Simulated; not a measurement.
# What other settings do to the phonons of (AlN)1(ZnO)3 [0001] superlattice, started as wurtzite, part 2 of 2

Which inputs matter for the phonons of (AlN)1(ZnO)3 [0001] superlattice, started as wurtzite, and which break the run?

DFT PBE, scalar-relativistic, plane waves, PAW.

So far. Step 2 (Modes at Γ): Before it was imposed, the acoustic sum rule was missed by 0.0021 eV/Å². Small misses are needed for a sound result but don't prove that mesh and cutoff are converged. The lowest optical mode is real, 71.7 cm⁻¹.

The structure was built from a prototype and need not be the compound's stable phase.

### Step 4. Test: coarser exchange-correlation grid

The change under test: coarser exchange-correlation grid. A coarse grid for exchange and correlation breaks translation symmetry slightly, which shows in the acoustic modes. Against the base run the input also has a 2×2×1 q mesh.

input.yaml

```yaml
crystal:
  lattice:
    - [3.2684399826, 0.0, 0.0]
    - [-1.6342199913, 2.8305520557, 0.0]
    - [0.0, 0.0, 10.4840519168]
  atoms:
    - { symbol: Al, position: [0.3333333333, 0.6666666667, 0.0119559431] }
    - { symbol: "N", position: [0.3333333333, 0.6666666667, 0.1816904464] }
    - { symbol: O, position: [0.6666666667, 0.3333333333, 0.4450927966] }
    - { symbol: O, position: [0.3333333333, 0.6666666667, 0.6959494131] }
    - { symbol: O, position: [0.6666666667, 0.3333333333, 0.9484309419] }
    - { symbol: Zn, position: [0.6666666667, 0.3333333333, 0.2404806227] }
    - { symbol: Zn, position: [0.3333333333, 0.6666666667, 0.4890935025] }
    - { symbol: Zn, position: [0.6666666667, 0.3333333333, 0.7373063337] }
kpoints:
  mp_grid: { grid: [12, 12, 4] }
hamiltonian:
  xc: pbe
scf:
  occupations: { method: methfessel_paxton, width: 0.2 }
output:
  eigenvalues: true
phonons:
  method: dfpt
  qmesh: [2, 2, 1]
  temperatures: { t_max: 1000, t_step: 50 }
  qpath:
    path:
      - [[0.0, 0.0, 0.0], [0.5, 0.0, 0.0], [0.33333333, 0.33333333, 0.0], [0.0, 0.0, 0.0], [0.0, 0.0, 0.5], [0.5, 0.0, 0.5], [0.33333333, 0.33333333, 0.5], [0.0, 0.0, 0.5]]
      - [[0.5, 0.0, 0.5], [0.5, 0.0, 0.0]]
      - [[0.33333333, 0.33333333, 0.5], [0.33333333, 0.33333333, 0.0]]
    npoints: 10
basis:
  xc_grid: 1
```

On the command line:

```bash
> dft run input.yaml --threads 8 --pin off --max-ram 14336MiB --backend cpu --events-out ev --progress --plain --runs-dir out
```

Numbers of over 12 decimals in the logs are rounded to 6 here.

The log of the run:

```text
Engine: dft, x86_64-unknown-linux-gnu
Pseudopotentials: kind: paw
Pseudopotential: Al, paw, valence charge 3, recommended cutoff 420 eV (normal), Al.paw
Pseudopotential: N, paw, valence charge 5, recommended cutoff 420 eV (normal), N.paw
Pseudopotential: O, paw, valence charge 6, recommended cutoff 420 eV (normal), O.paw
Pseudopotential: Zn, paw, valence charge 12, recommended cutoff 420 eV (normal), Zn.paw
Functional definition: PBE
  parameter kappa = 0.804
  parameter beta = 0.066725
  exchange = pbe_x(kappa = kappa, mu = beta*pi^2/3)
  correlation = pbe_c(beta = beta)
Crystal: 8 atoms, lattice volume = 96.993 Å³
Basis set: ecut = 420 eV, 1931 PW (Γ)
Bands: 39, of which v1, the nominal top of the filled ones, is band 31 counted from 1 (30 counted from 0)
Symmetry: 6 space group operations
k-points: 69 of 576 (time reversal used)
Non-local potential: Al, projectors of the file, l = 0: 2, l = 1: 2, l = 2: 1
Non-local potential: N, projectors of the file, l = 0: 2, l = 1: 2, l = 2: 1
Non-local potential: O, projectors of the file, l = 0: 2, l = 1: 2, l = 2: 1
Non-local potential: Zn, projectors of the file, l = 0: 2, l = 1: 2, l = 2: 3, l = 3: 1
PAW form: soft (Blöchl's): semilocal exchange-correlation on the pseudo side does not see the compensation charge
PAW one-centre angular grid: Al, 110 points (default); XC on 64 Gauss nodes
PAW one-centre angular grid: N, 110 points (default); XC on 64 Gauss nodes
PAW one-centre angular grid: O, 110 points (default); XC on 64 Gauss nodes
PAW one-centre angular grid: Zn, 590 points (default); XC on 64 Gauss nodes
Initial density: superposition of atomic densities (neutral atoms: chi_scale 0, normalization atom), corrected by the library's trained network
Initial wavefunctions: pseudopotential atomic-orbital guess
Functional: x = pbe(κ = 0.804, μ = 0.219515), c = pbe(β = 0.066725)
SCF iter   1: F=—  HF=-12583.602289 eV  |F-HF|=—  |Δ(HF+E_count)|=         —  Δρ=6.12e-3  dr2=1.87e-1  ethr=1.77e-3  ⟨swp⟩=6.0  Hψ=11215  notcnv=0
preconditioner: auto → LDOS  [metal: Δε(μ)=0.058 eV  Ē_g=12.264 eV  σ=0.200 eV  W_gap=0.24  n_scr=38 (ndim 8)  ℏωp=29.7 eV  f_vac=0.017  D(μ)=0.63/eV (n_scr^D=2)  β→1.0]
SCF iter   2: F=—  HF=-12583.599266 eV  |F-HF|=—  |Δ(HF+E_count)|=   3.02e-3  S|Δr|=    0.00e0  Δρ=8.01e-3  dr2=1.95e-1  ethr=3.02e-4  ⟨swp⟩=2.5  Hψ=5044  notcnv=0  defer=108
SCF iter   3: F=—  HF=-12583.570916 eV  |F-HF|=—  |Δ(HF+E_count)|=   2.83e-2  S|Δr|=    0.00e0  Δρ=9.12e-4  dr2=1.29e-3  ethr=3.02e-4  ⟨swp⟩=1.9  Hψ=2916  notcnv=0  defer=88
SCF iter   4: F=—  HF=-12583.570934 eV  |F-HF|=—  |Δ(HF+E_count)|=   1.74e-5  S|Δr|=    0.00e0  Δρ=5.87e-4  dr2=4.27e-4  ethr=2.09e-6  ⟨swp⟩=2.1  Hψ=4917  notcnv=0  defer=3
SCF iter   5: F=—  HF=-12583.570835 eV  |F-HF|=—  |Δ(HF+E_count)|=   9.91e-5  S|Δr|=    0.00e0  Δρ=2.17e-4  dr2=6.29e-5  ethr=6.89e-7  ⟨swp⟩=2.0  Hψ=4473  notcnv=0  defer=3
SCF iter   6: F=—  HF=-12583.570824 eV  |F-HF|=—  |Δ(HF+E_count)|=   1.04e-5  S|Δr|=    0.00e0  Δρ=7.93e-5  dr2=4.64e-6  ethr=1.01e-7  ⟨swp⟩=2.0  Hψ=4506  notcnv=0  defer=3
SCF iter   7: F=—  HF=-12583.570824 eV  |F-HF|=—  |Δ(HF+E_count)|=   1.22e-7  S|Δr|=    0.00e0  Δρ=3.29e-5  dr2=9.72e-7  ethr=7.48e-9  ⟨swp⟩=2.0  Hψ=4259  notcnv=0  defer=3
SCF iter   8: F=—  HF=-12583.570824 eV  |F-HF|=—  |Δ(HF+E_count)|=   6.82e-8  S|Δr|=    0.00e0  Δρ=1.78e-5  dr2=2.37e-7  ethr=1.57e-9  ⟨swp⟩=2.0  Hψ=4378  notcnv=0  defer=3
SCF iter   9: F=—  HF=-12583.570824 eV  |F-HF|=—  |Δ(HF+E_count)|=   2.55e-8  S|Δr|=    0.00e0  Δρ=7.12e-6  dr2=6.74e-8  ethr=3.82e-10  ⟨swp⟩=2.0  Hψ=4367  notcnv=0  defer=3
SCF iter  10: F=—  HF=-12583.570824 eV  |F-HF|=—  |Δ(HF+E_count)|=   9.99e-9  S|Δr|=    0.00e0  Δρ=2.33e-6  dr2=3.70e-9  ethr=1.09e-10  ⟨swp⟩=2.9  Hψ=4386  notcnv=0  defer=3
SCF iter  11: F=—  HF=-12583.570824 eV  |F-HF|=—  |Δ(HF+E_count)|=  5.31e-10  S|Δr|=    0.00e0  Δρ=5.38e-7  dr2=2.04e-10  ethr=5.97e-12  ⟨swp⟩=2.0  Hψ=4212  notcnv=0  defer=3
SCF iter  12: F=—  HF=-12583.570824 eV  |F-HF|=—  |Δ(HF+E_count)|=  1.51e-10  S|Δr|=    0.00e0  Δρ=3.77e-7  dr2=9.80e-11  ethr=1.00e-12  ⟨swp⟩=2.0  Hψ=4133  notcnv=0  defer=3
SCF iter  13: F=-12583.570824 eV  HF=-12583.570824 eV  |F-HF|=3.64e-12  |Δ(HF+E_count)|=  2.18e-11  S|Δr|=    0.00e0  Δρ=8.63e-8  dr2=4.61e-12  ethr=1.00e-12  ⟨swp⟩=10.4  Hψ=16095  notcnv=0
SCF 1 converged in 13 iterations: F = -12583.570824 eV  dr2 = 4.61e-12
[...]
phonons: the bands overlap, so this run is a metal and interpolates without the dipole-dipole term. If the crystal is really an insulator or semiconductor, its LO-TO splitting is missing
NSCF: frozen V_eff on 69 k-points
NSCF: frozen V_eff on 164 k-points
DFPT response loops at q = (0, 0, 0) (fractional): preconditioner auto → Kerker (q_TF=auto, 2.532 Å⁻¹) (partly filled bands, converged f_vac=0.019); β = 1.00, the filter's whole step (`scf.mixing.beta` (0.50) is not read by the response loops under this deck's `scf.mixing.preconditioner`; to damp them name `kerker` or `kerker_dos`, under which they read `scf.mixing.beta`, and type it under 1.00, their step now; both keys bind the ground state too); Broyden in place of MSR1
NSCF: frozen V_eff on 328 k-points
DFPT response loops at q = (0, -0.5, 0) (fractional): mixed as the last ones told, above
```

Wall time 4 min (8 threads of Intel Xeon Platinum 8175M at 2.50GHz (Skylake/Cascade Lake), shared host); peak memory 2.2 GiB.

The run was cut off at the time limit after its SCF cycle had converged; no result of it is taken.

The program's message: “Warning: RAYON”

### Step 5. Results

```
highest optical mode at the zone centre (no LO-TO term), base : 807 cm⁻¹
lowest optical zone-centre mode, base                         : 71.7 cm⁻¹
```

**Reading.** With Fermi-Dirac smearing 1 eV the run was stopped at its time limit after 241 s, which says nothing on the setting. With coarser exchange-correlation grid the run was stopped at its time limit after 241 s, which says nothing on the setting. With no gap, or one that is small against the smearing, the frequencies hang on the k mesh and the smearing, most of all near Kohn anomalies. A semilocal functional can close a gap that the real compound would have, so the metallic treatment may be an artefact of the level. The starting cell was built on a prototype and not taken from a measurement, so the phase need not exist. These are harmonic frequencies at zero temperature: anharmonic shifts, linewidths and thermal expansion are left out.

[Logs are printed without paths, hosts, clocks, repeated set-up lines and the standing remarks that a program may print on its own settings, such as how far it seeks lower states.]

[Hosts, paths, dates, database ids (printed as entryN), source tags and the programs' standing remarks are cut or masked in the printed files.]
